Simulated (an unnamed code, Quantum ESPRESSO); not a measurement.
# Screening and band shifts of honeycomb GeS, 2 layers, AA stacking, part 3 of 6

Wanted: polarisability and gap of honeycomb GeS, 2 layers, AA stacking against a perpendicular field.

Quantum ESPRESSO 7.5; plane-wave DFT, RPBE, GBRV ultrasoft pseudopotentials made under PBE; geometry and cross-check by the unnamed code with PAW datasets.

So far. Step 3 (Self-consistent run: no field): The run needed 15 iterations to bring the estimated error under 1e-09 Ry; the largest force on any atom, held or free, is 0.16 eV/Å. Step 4 (Electrostatic potential): The vacuum is flat to 0.1 meV/Å, so its level is well defined. Inside the slab the curve depends on the local part of the pseudopotentials; only the vacuum level has a meaning of its own.

### Step 5. Band structure: no field

The density is frozen and the levels are solved along a path.

The input, f0.bands.in:

```
&control
  prefix = 'f0.bands'
  outdir = './out'
  pseudo_dir = './pseudo'
  calculation = 'bands'
  tefield = .true.
  dipfield = .true.
/
&system
  ibrav = 0
  nat = 4
  ntyp = 2
  ecutwfc = 40
  ecutrho = 200
  input_dft = 'rpbe'
  occupations = 'smearing'
  smearing = 'fd'
  degauss = 0.004
  edir = 3
  emaxpos = 0.97
  eopreg = 0.04
  eamp = 0.0
  nbnd = 26
/
&electrons
  conv_thr = 1e-07
  mixing_beta = 0.4
  electron_maxstep = 120
  mixing_mode = 'local-TF'
/
ATOMIC_SPECIES
  S   32.0600  s_pbe_v1.4.uspp.F.UPF
  Ge  72.6300  ge_pbe_v1.4.uspp.F.UPF
CELL_PARAMETERS angstrom
  3.48236650277557 -0.00000000000000 -0.00000000000000
  -1.74118325138778 3.01581785669162 -0.00000000000000
  -0.00000000000000 -0.00000000000000 23.02000000000000
ATOMIC_POSITIONS crystal
  S   0.666666666667 0.333333333333 0.373036350769
  Ge  0.333333333333 0.666666666667 0.432072331031
  S   0.666666666667 0.333333333333 0.567877839039
  Ge  0.333333333333 0.666666666667 0.627013479162
K_POINTS crystal_b
4
  0.0000000000 0.0000000000 0.0000000000 14
  0.5000000000 0.0000000000 0.0000000000 14
  0.3333333333 0.3333333333 0.0000000000 14
  0.0000000000 0.0000000000 0.0000000000 1
```

The run is started by

```
cp -r out/f0.save out/f0.bands.save
cp out/f0.xml out/f0.bands.xml
OMP_NUM_THREADS=1 mpirun -n 4 pw.x -nk 4 -in f0.bands.in > f0.bands.out
```

Log:

```text
[banner, memory and clock lines left out]
Program PWSCF v.7.5 starts

          URL

     Presently no symmetry can be used with electric field

     IMPORTANT: XC functional enforced from input :
     Exchange-correlation= RPBE
                           (   1   4  44   4   0   0   0)
     Any further DFT definition will be discarded
     Please, verify this is what you really want

     Atomic positions and unit cell read from directory:
     ./out/f0.bands.save/

     G-vector sticks info

     bravais-lattice index     =            0
     lattice parameter (alat)  =       6.5807  a.u.
     unit-cell volume          =    1631.4791 (a.u.)^3
     number of atoms/cell      =            4
     number of atomic types    =            2
     number of electrons       =        40.00
     number of Kohn-Sham states=           26
     kinetic-energy cutoff     =      40.0000  Ry
     charge density cutoff     =     200.0000  Ry
     Exchange-correlation= RPBE
                           (   1   4  44   4   0   0   0)

     celldm(1)=   6.580719  celldm(2)=   0.000000  celldm(3)=   0.000000
     celldm(4)=   0.000000  celldm(5)=   0.000000  celldm(6)=   0.000000

     crystal axes: (cart. coord. in units of alat)
               a(1) = (   1.000000  -0.000000  -0.000000 )
               a(2) = (  -0.500000   0.866025  -0.000000 )
               a(3) = (  -0.000000  -0.000000   6.610447 )

     reciprocal axes: (cart. coord. in units 2 pi/alat)
               b(1) = (  1.000000  0.577350  0.000000 )
               b(2) = (  0.000000  1.154701  0.000000 )
               b(3) = (  0.000000  0.000000  0.151276 )

     PseudoPot. # 1 for S  read from file:
     ./pseudo/s_pbe_v1.4.uspp.F.UPF
     Pseudo is Ultrasoft + core correction, Zval =  6.0
     Generated by new atomic code, or converted to UPF format
     Using radial grid of  907 points,  6 beta functions with:
                l(1) =   0
                l(2) =   0
                l(3) =   1
                l(4) =   1
                l(5) =   2
                l(6) =   2
     Q(r) pseudized with  8 coefficients,  rinner =    1.300   1.300   1.300
                                                       1.300   1.300

     PseudoPot. # 2 for Ge read from file:
     ./pseudo/ge_pbe_v1.4.uspp.F.UPF
     Pseudo is Ultrasoft + core correction, Zval = 14.0
     Generated by new atomic code, or converted to UPF format
     Using radial grid of  873 points,  6 beta functions with:
                l(1) =   0
                l(2) =   0
                l(3) =   1
                l(4) =   1
                l(5) =   2
                l(6) =   2
     Q(r) pseudized with  8 coefficients,  rinner =    1.400   1.400   1.400
                                                       1.400   1.400

     atomic species   valence    mass     pseudopotential
     S                 6.00    32.06000     S ( 1.00)
     Ge               14.00    72.63000     Ge( 1.00)

     No symmetry found

   Cartesian axes

     site n.     atom                  positions (alat units)
         1        S      tau(   1) = (   0.5000000   0.2886751   2.4659371  )
         2        Ge     tau(   2) = (  -0.0000000   0.5773503   2.8561913  )
         3        S      tau(   3) = (   0.5000000   0.2886751   3.7539265  )
         4        Ge     tau(   4) = (  -0.0000000   0.5773503   4.1448395  )

     number of k points=    43  Fermi-Dirac smearing, width (Ry)=  0.0040
                       cart. coord. in units 2pi/alat
        k(    1) = (   0.0000000   0.0000000   0.0000000), wk =   0.0465116
        k(    2) = (   0.0357143   0.0206197   0.0000000), wk =   0.0465116
        k(    3) = (   0.0714286   0.0412393   0.0000000), wk =   0.0465116
        k(    4) = (   0.1071429   0.0618590   0.0000000), wk =   0.0465116
        k(    5) = (   0.1428571   0.0824786   0.0000000), wk =   0.0465116
        k(    6) = (   0.1785714   0.1030983   0.0000000), wk =   0.0465116
        k(    7) = (   0.2142857   0.1237179   0.0000000), wk =   0.0465116
        k(    8) = (   0.2500000   0.1443376   0.0000000), wk =   0.0465116
        k(    9) = (   0.2857143   0.1649572   0.0000000), wk =   0.0465116
        k(   10) = (   0.3214286   0.1855769   0.0000000), wk =   0.0465116
        k(   11) = (   0.3571429   0.2061965   0.0000000), wk =   0.0465116
        k(   12) = (   0.3928571   0.2268162   0.0000000), wk =   0.0465116
        k(   13) = (   0.4285714   0.2474358   0.0000000), wk =   0.0465116
        k(   14) = (   0.4642857   0.2680555   0.0000000), wk =   0.0465116
        k(   15) = (   0.5000000   0.2886751   0.0000000), wk =   0.0465116
        k(   16) = (   0.4880952   0.3092948   0.0000000), wk =   0.0465116
        k(   17) = (   0.4761905   0.3299144   0.0000000), wk =   0.0465116
        k(   18) = (   0.4642857   0.3505341   0.0000000), wk =   0.0465116
        k(   19) = (   0.4523810   0.3711537   0.0000000), wk =   0.0465116
        k(   20) = (   0.4404762   0.3917734   0.0000000), wk =   0.0465116
        k(   21) = (   0.4285714   0.4123930   0.0000000), wk =   0.0465116
        k(   22) = (   0.4166667   0.4330127   0.0000000), wk =   0.0465116
        k(   23) = (   0.4047619   0.4536324   0.0000000), wk =   0.0465116
        k(   24) = (   0.3928571   0.4742520   0.0000000), wk =   0.0465116
        k(   25) = (   0.3809524   0.4948717   0.0000000), wk =   0.0465116
        k(   26) = (   0.3690476   0.5154913   0.0000000), wk =   0.0465116
        k(   27) = (   0.3571429   0.5361110   0.0000000), wk =   0.0465116
        k(   28) = (   0.3452381   0.5567306   0.0000000), wk =   0.0465116
        k(   29) = (   0.3333333   0.5773503   0.0000000), wk =   0.0465116
        k(   30) = (   0.3095238   0.5361110   0.0000000), wk =   0.0465116
        k(   31) = (   0.2857143   0.4948717   0.0000000), wk =   0.0465116
        k(   32) = (   0.2619048   0.4536324   0.0000000), wk =   0.0465116
        k(   33) = (   0.2380952   0.4123930   0.0000000), wk =   0.0465116
        k(   34) = (   0.2142857   0.3711537   0.0000000), wk =   0.0465116
        k(   35) = (   0.1904762   0.3299144   0.0000000), wk =   0.0465116
        k(   36) = (   0.1666667   0.2886751   0.0000000), wk =   0.0465116
        k(   37) = (   0.1428571   0.2474358   0.0000000), wk =   0.0465116
        k(   38) = (   0.1190476   0.2061965   0.0000000), wk =   0.0465116
        k(   39) = (   0.0952381   0.1649572   0.0000000), wk =   0.0465116
        k(   40) = (   0.0714286   0.1237179   0.0000000), wk =   0.0465116
        k(   41) = (   0.0476190   0.0824786   0.0000000), wk =   0.0465116
        k(   42) = (   0.0238095   0.0412393   0.0000000), wk =   0.0465116
[...]
-25.6856 -25.6568 -25.6306 -25.6197 -25.5907 -24.9148 -24.8860 -24.8614
   -24.8506 -24.8223 -13.8745 -13.0511  -9.4127  -8.6234  -5.2691  -4.4903
    -4.1489  -3.4677  -3.0484  -2.0818   0.6907   1.5345   2.3157   2.9375
     3.5435   4.0209

          k = 0.4405 0.3918 0.0000 (  6934 PWs)   bands (ev):

   -25.6847 -25.6575 -25.6302 -25.6201 -25.5906 -24.9139 -24.8867 -24.8610
   -24.8510 -24.8223 -13.8503 -13.0268  -9.3973  -8.6082  -5.3046  -4.6159
    -4.2337  -3.5633  -3.0266  -2.0530   0.7789   1.5730   2.4594   2.9399
     3.5514   3.9458

          k = 0.4286 0.4124 0.0000 (  6954 PWs)   bands (ev):

   -25.6837 -25.6583 -25.6299 -25.6206 -25.5906 -24.9129 -24.8875 -24.8607
   -24.8514 -24.8223 -13.8223 -12.9987  -9.3807  -8.5918  -5.3759  -4.7226
    -4.3428  -3.6206  -3.0067  -2.0257   0.8302   1.5752   2.6141   2.9628
     3.5657   3.9294

          k = 0.4167 0.4330 0.0000 (  6954 PWs)   bands (ev):

   -25.6825 -25.6592 -25.6295 -25.6212 -25.5905 -24.9118 -24.8884 -24.8603
   -24.8520 -24.8222 -13.7914 -12.9676  -9.3642  -8.5753  -5.4867  -4.8035
    -4.4596  -3.6409  -2.9897  -2.0012   0.8302   1.5620   2.7364   2.9826
     3.6390   3.9663

          k = 0.4048 0.4536 0.0000 (  6940 PWs)   bands (ev):

   -25.6814 -25.6602 -25.6290 -25.6218 -25.5905 -24.9106 -24.8893 -24.8598
   -24.8526 -24.8222 -13.7587 -12.9348  -9.3490  -8.5603  -5.6228  -4.8826
    -4.5486  -3.6351  -2.9769  -1.9805   0.7795   1.5526   2.7353   3.0739
     3.7563   4.0531

          k = 0.3929 0.4743 0.0000 (  6944 PWs)   bands (ev):

   -25.6802 -25.6611 -25.6286 -25.6224 -25.5904 -24.9094 -24.8903 -24.8593
   -24.8532 -24.8221 -13.7257 -12.9016  -9.3365  -8.5479  -5.7639  -4.9830
    -4.5851  -3.6137  -2.9697  -1.9646   0.6952   1.5489   2.6589   3.2125
     3.8563   4.1937

          k = 0.3810 0.4949 0.0000 (  6954 PWs)   bands (ev):

   -25.6791 -25.6620 -25.6281 -25.6230 -25.5904 -24.9083 -24.8912 -24.8588
   -24.8538 -24.8221 -13.6940 -12.8698  -9.3279  -8.5393  -5.8941  -5.0935
    -4.5811  -3.5843  -2.9687  -1.9543   0.5996   1.5432   2.5818   3.3409
     3.9226   4.3585

          k = 0.3690 0.5155 0.0000 (  6948 PWs)   bands (ev):

   -25.6781 -25.6628 -25.6275 -25.6236 -25.5903 -24.9073 -24.8920 -24.8583
   -24.8545 -24.8220 -13.6656 -12.8412  -9.3235  -8.5349  -6.0029  -5.1933
    -4.5581  -3.5526  -2.9738  -1.9497   0.5107   1.5309   2.5270   3.4418
     3.9675   4.5056

          k = 0.3571 0.5361 0.0000 (  6960 PWs)   bands (ev):

   -25.6773 -25.6635 -25.6270 -25.6242 -25.5903 -24.9066 -24.8926 -24.8578
   -24.8551 -24.8220 -13.6425 -12.8181  -9.3229  -8.5342  -6.0838  -5.2701
    -4.5303  -3.5239  -2.9834  -1.9499   0.4406   1.5136   2.4979   3.5101
     3.9985   4.6115

          k = 0.3452 0.5567 0.0000 (  6960 PWs)   bands (ev):

   -25.6768 -25.6639 -25.6266 -25.6247 -25.5902 -24.9061 -24.8930 -24.8574
   -24.8556 -24.8219 -13.6271 -12.8025  -9.3246  -8.5359  -6.1331  -5.3177
    -4.5079  -3.5031  -2.9934  -1.9526   0.3964   1.4980   2.4881   3.5462
     4.0182   4.6699

          k = 0.3333 0.5774 0.0000 (  6984 PWs)   bands (ev):

   -25.6767 -25.6640 -25.6264 -25.6249 -25.5902 -24.9059 -24.8931 -24.8571
   -24.8558 -24.8219 -13.6214 -12.7968  -9.3259  -8.5371  -6.1495  -5.3337
    -4.4989  -3.4952  -2.9983  -1.9545   0.3814   1.4915   2.4872   3.5561
     4.0257   4.6867

          k = 0.3095 0.5361 0.0000 (  6979 PWs)   bands (ev):

   -25.6772 -25.6636 -25.6270 -25.6243 -25.5903 -24.9065 -24.8928 -24.8577
   -24.8551 -24.8220 -13.6476 -12.8232  -9.3130  -8.5245  -6.0869  -5.2721
    -4.5443  -3.5336  -2.9671  -1.9390   0.4389   1.5224   2.4744   3.5382
     3.9881   4.6478

          k = 0.2857 0.4949 0.0000 (  6965 PWs)   bands (ev):

   -25.6784 -25.6629 -25.6276 -25.6233 -25.5905 -24.9076 -24.8920 -24.8584
   -24.8541 -24.8222 -13.7323 -12.9083  -9.2554  -8.4686  -5.9127  -5.1001
    -4.6812  -3.6517  -2.8609  -1.8805   0.5958   1.6044   2.4300   3.5057
     3.8904   4.5857

          k = 0.2619 0.4536 0.0000 (  6975 PWs)   bands (ev):

   -25.6796 -25.6624 -25.6280 -25.6222 -25.5911 -24.9089 -24.8915 -24.8587
   -24.8530 -24.8228 -13.8757 -13.0525  -9.1364  -8.3531  -5.6503  -4.8909
    -4.8239  -3.8274  -2.6962  -1.7818   0.8171   1.6859   2.4208   3.4024
     3.8331   4.5277

          k = 0.2381 0.4124 0.0000 (  6975 PWs)   bands (ev):

   -25.6807 -25.6624 -25.6279 -25.6212 -25.5919 -24.9099 -24.8915 -24.8587
   -24.8520 -24.8236 -14.0674 -13.2450  -8.9598  -8.1817  -5.3224  -5.0753
    -4.5090  -4.0188  -2.5137  -1.6601   1.0492   1.7312   2.5259   3.2389
     3.8332   4.4740

          k = 0.2143 0.3712 0.0000 (  6989 PWs)   bands (ev):

   -25.6813 -25.6630 -25.6273 -25.6202 -25.5932 -24.9106 -24.8922 -24.8582
   -24.8511 -24.8248 -14.2904 -13.4688  -8.7488  -7.9761  -5.2208  -4.9492
    -4.1821  -4.1364  -2.3587  -1.5267   1.2116   1.8165   2.6885   3.1457
     3.8110   4.4275

          k = 0.1905 0.3299 0.0000 (  6965 PWs)   bands (ev):

   -25.6816 -25.6643 -25.6264 -25.6194 -25.5947 -24.9108 -24.8934 -24.8572
   -24.8502 -24.8264 -14.5270 -13.7062  -8.5423  -7.7681  -5.2686  -4.5501
    -4.2713  -3.7382  -2.2680  -1.3845   1.2789   1.9731   2.7963   3.2240
     3.7477   4.3822

          k = 0.1667 0.2887 0.0000 (  6953 PWs)   bands (ev):

   -25.6816 -25.6661 -25.6250 -25.6186 -25.5964 -24.9108 -24.8953 -24.8559
   -24.8495 -24.8281 -14.7619 -13.9417  -8.3852  -7.5888  -5.1837  -4.2454
    -4.1446  -3.3327  -2.2528  -1.2435   1.3198   2.1133   2.9170   3.3138
     3.7119   4.3368

          k = 0.1429 0.2474 0.0000 (  6985 PWs)   bands (ev):

   -25.6813 -25.6683 -25.6234 -25.6180 -25.5983 -24.9104 -24.8975 -24.8543
   -24.8488 -24.8300 -14.9831 -14.1633  -8.3060  -7.4591  -4.9562  -4.0733
    -3.7536  -2.9413  -2.2967  -1.1243   1.3800   2.2225   3.0684   3.2458
     3.7418   4.2943

          k = 0.1190 0.2062 0.0000 (  6999 PWs)   bands (ev):

   -25.6807 -25.6707 -25.6217 -25.6174 -25.6001 -24.9099 -24.8999 -24.8525
   -24.8483 -24.8319 -15.1816 -14.3622  -8.2992  -7.3872  -4.6029  -3.7543
    -3.3977  -2.5849  -2.3734  -1.0445   1.4669   2.3337   3.0489   3.2546
     3.6974   4.0681

          k = 0.0952 0.1650 0.0000 (  7009 PWs)   bands (ev):

   -25.6801 -25.6731 -25.6199 -25.6169 -25.6019 -24.9093 -24.9023 -24.8508
   -24.8478 -24.8336 -15.3510 -14.5319  -8.3365  -7.3653  -4.1575  -3.3213
    -3.0952  -2.4597  -2.2818  -1.0089   1.5465   2.4295   2.9659   3.2931
     3.5965   3.8313

          k = 0.0714 0.1237 0.0000 (  7035 PWs)   bands (ev):

   -25.6795 -25.6753 -25.6184 -25.6166 -25.6033 -24.9087 -24.9045 -24.8493
   -24.8474 -24.8350 -15.4868 -14.6679  -8.3898  -7.3743  -3.6664  -2.8585
    -2.8292  -2.5345  -2.0446  -1.0117   1.5278   2.4728   2.9580   3.2609
     3.5428   3.5934

          k = 0.0476 0.0825 0.0000 (  7037 PWs)   bands (ev):

   -25.6790 -25.6771 -25.6172 -25.6163 -25.6044 -24.9081 -24.9062 -24.8481
   -24.8472 -24.8362 -15.5858 -14.7670  -8.4391  -7.3946  -3.1962  -2.6919
    -2.6049  -2.3205  -1.8776  -1.0450   1.3542   2.4320   2.9730   3.1969
     3.3843   3.6410

          k = 0.0238 0.0412 0.0000 (  7045 PWs)   bands (ev):

   -25.6787 -25.6782 -25.6164 -25.6162 -25.6052 -24.9078 -24.9073 -24.8473
   -24.8470 -24.8369 -15.6459 -14.8272  -8.4728  -7.4121  -2.8601  -2.6066
    -2.5941  -1.9201  -1.7796  -1.1008   1.1279   2.2779   3.0530   3.1315
     3.2626   3.8007

          k = 0.0000 0.0000 0.0000 (  7047 PWs)   bands (ev):

   -25.6786 -25.6786 -25.6161 -25.6161 -25.6054 -24.9077 -24.9077 -24.8470
   -24.8470 -24.8371 -15.6661 -14.8474  -8.4846  -7.4188  -2.7723  -2.5621
    -2.5621  -1.7475  -1.7475  -1.1396   1.0224   2.1918   3.1015   3.1015
     3.2275   3.8757

     XML data file, pseudopotentials, collected wavefunctions

Note: The following floating-point exceptions are signalling: IEEE_UNDERFLOW_FLAG
Note: The following floating-point exceptions are signalling: IEEE_UNDERFLOW_FLAG
Note: The following floating-point exceptions are signalling: IEEE_UNDERFLOW_FLAG
Note: The following floating-point exceptions are signalling: IEEE_UNDERFLOW_FLAG
[key lines of the parts left out:]
Dipole field          0.0013 Ry au,
```

Hardware: 4 MPI ranks of Arm Neoverse V1, shared host.

Numbers from this step:

* valence top, on the run's zero: -1.009 eV
* conduction bottom, on the run's zero: 0.3311 eV
* gap by band count: 1.340 eV

Band numbers count within the set of bands kept for display. Electronic bands along the path, in eV, zero at the highest filled level of the SCF mesh; v1 is the highest filled band, c1 the lowest empty one:

```csv
point,v4,v3,v2,v1,c1,c2,c3,c4
Γ,-1.56,-0.74,-0.74,-0.13,2.03,3.20,4.11,4.11
halfway,-2.34,-1.53,-1.32,-0.19,1.80,2.74,3.96,4.57
M,-2.93,-2.12,-2.11,-1.16,1.40,2.30,3.06,4.16
halfway,-3.45,-2.63,-1.98,-1.00,1.84,2.57,3.74,3.99
K,-3.49,-2.49,-1.99,-0.95,1.39,2.50,3.49,4.56
halfway,-3.14,-2.33,-1.25,-0.24,2.33,3.12,3.92,4.32
Γ,-1.56,-0.74,-0.74,-0.13,2.03,3.20,4.11,4.11
```

Along this path the valence top lies between K and Γ and the conduction bottom between Γ and M.

### Step 6. SCF with pw.x: field 0.1 V/Å

eamp is the field in Hartree atomic units (1 a.u. = 51.42 V/Å). With dipfield on, it is the field in the vacuum beside an isolated sheet. The run starts from the density of the one before.

The input, f1.in:

```
&control
  prefix = 'f1'
  outdir = './out'
  pseudo_dir = './pseudo'
  calculation = 'scf'
  tprnfor = .true.
  tefield = .true.
  dipfield = .true.
/
&system
  ibrav = 0
  nat = 4
  ntyp = 2
  ecutwfc = 40
  ecutrho = 200
  input_dft = 'rpbe'
  occupations = 'smearing'
  smearing = 'fd'
  degauss = 0.004
  edir = 3
  emaxpos = 0.97
  eopreg = 0.04
  eamp = 0.00194469
/
&electrons
  conv_thr = 1e-09
  mixing_beta = 0.4
  electron_maxstep = 120
  mixing_mode = 'plain'
  startingpot = 'file'
/
ATOMIC_SPECIES
  S   32.0600  s_pbe_v1.4.uspp.F.UPF
  Ge  72.6300  ge_pbe_v1.4.uspp.F.UPF
CELL_PARAMETERS angstrom
  3.48236650277557 -0.00000000000000 -0.00000000000000
  -1.74118325138778 3.01581785669162 -0.00000000000000
  -0.00000000000000 -0.00000000000000 23.02000000000000
ATOMIC_POSITIONS crystal
  S   0.666666666667 0.333333333333 0.373036350769
  Ge  0.333333333333 0.666666666667 0.432072331031
  S   0.666666666667 0.333333333333 0.567877839039
  Ge  0.333333333333 0.666666666667 0.627013479162
K_POINTS automatic
  12 12 1 0 0 0
```

The run is started by

```
cp -r out/f0.save out/f1.save
OMP_NUM_THREADS=1 mpirun -n 4 pw.x -nk 4 -in f1.in > f1.out
```

Log:

```text
[banner, memory and clock lines left out]
Program PWSCF v.7.5 starts
[...]
number of electrons       =        40.00
     number of Kohn-Sham states=           24
     kinetic-energy cutoff     =      40.0000  Ry
     charge density cutoff     =     200.0000  Ry
[...]
number of k points=    74  Fermi-Dirac smearing, width (Ry)=  0.0040
[...]
Dense  grid:    77937 G-vectors     FFT dimensions: (  30,  30, 200)
[...]
The initial density is read from file :
[...]
negative rho (up, down):  5.369E-05 0.000E+00
[...]
Starting wfcs are   26 randomized atomic wfcs
[...]
negative rho (up, down):  5.379E-05 0.000E+00
[...]
estimated scf accuracy    <       0.00792011 Ry
[...]
negative rho (up, down):  5.352E-05 0.000E+00
[...]
estimated scf accuracy    <       0.04298907 Ry
[...]
negative rho (up, down):  5.369E-05 0.000E+00
[...]
estimated scf accuracy    <       0.00001999 Ry
[...]
negative rho (up, down):  5.380E-05 0.000E+00
[...]
estimated scf accuracy    <       0.00001953 Ry
[...]
negative rho (up, down):  5.386E-05 0.000E+00
[...]
estimated scf accuracy    <       0.00000390 Ry
[...]
negative rho (up, down):  5.394E-05 0.000E+00
[...]
estimated scf accuracy    <       0.00000012 Ry
[...]
negative rho (up, down):  5.397E-05 0.000E+00
[...]
estimated scf accuracy    <       0.00000004 Ry
[...]
negative rho (up, down):  5.398E-05 0.000E+00
[...]
estimated scf accuracy    <          8.0E-09 Ry
[...]
negative rho (up, down):  5.399E-05 0.000E+00
[...]
Computed dipole along edir(3) :
        Dipole                0.2491 Ry au,          0.6331 Debye
        Dipole field          0.0019 Ry au,
        E field amplitude [Ha a.u.]:  1.9447E-03
        Potential amp.        0.0022 Ry
        Total length         41.7614 bohr
[...]
the Fermi energy is    -0.2857 ev
!    total energy              =    -475.85603830 Ry
     estimated scf accuracy    <          6.6E-10 Ry
     smearing contrib. (-TS)   =      -0.00000006 Ry
     internal energy E=F+TS    =    -475.85603824 Ry
[...]
one-electron contribution =   -1915.46203510 Ry
     hartree contribution      =     977.46439116 Ry
     xc contribution           =    -133.65397345 Ry
     ewald contribution        =     595.79607004 Ry
     electric field correction =      -0.00049090 Ry
     convergence has been achieved in   9 iterations
     negative rho (up, down):  5.399E-05 0.000E+00
[...]
Total force =     0.009159     Total SCF correction =     0.000169
[...]
```

Read from the output:

```
free energy                          : -6474.3512 eV
Fermi energy                         : -0.2857 eV
dipole along the normal              : 0.1318 e·Å
valence top, on the run's zero       : -0.9980 eV
conduction bottom, on the run's zero : 0.3991 eV
gap by band count                    : 1.397 eV
```

The dipole goes from 0.0877 to 0.1318 e Å, 0.4407 e Å per V/Å.

### Step 7. Potential by pp.x

The input, f1.pot.in:

```
&inputpp
  prefix = 'f1'
  outdir = './out'
  filplot = 'f1.pot.dat'
  plot_num = 11
/
```

The run is started by

```
OMP_NUM_THREADS=1 mpirun -n 4 pp.x -in f1.pot.in > f1.pot.out
```

Hardware: 4 MPI ranks.

This step gave:

- slope of the potential above: 0.1001 eV/Å
- upper vacuum line continued to the top atoms, over the valence top: 4.531 eV
- slope of the potential below: 0.09998 eV/Å
- lower vacuum line continued to the bottom atoms, over the valence top: 6.218 eV

The slope in the vacuum is 0.100 eV/Å for an applied 0.10 V/Å, as it should be.

(Part 3 of 6 ends here.)

[Logs are printed without paths, hosts, clocks, repeated set-up lines and the standing remarks that a program may print on its own settings, such as how far it seeks lower states.]

[Hosts, paths, dates, database ids (printed as entryN), source tags and the programs' standing remarks are cut or masked in the printed files.]

[Maps of the electrostatic potential energy from the unnamed code leave out the sawtooth potential of an applied field or a dipole correction, so their vacuum need not be flat; planar profiles and work functions include it.]
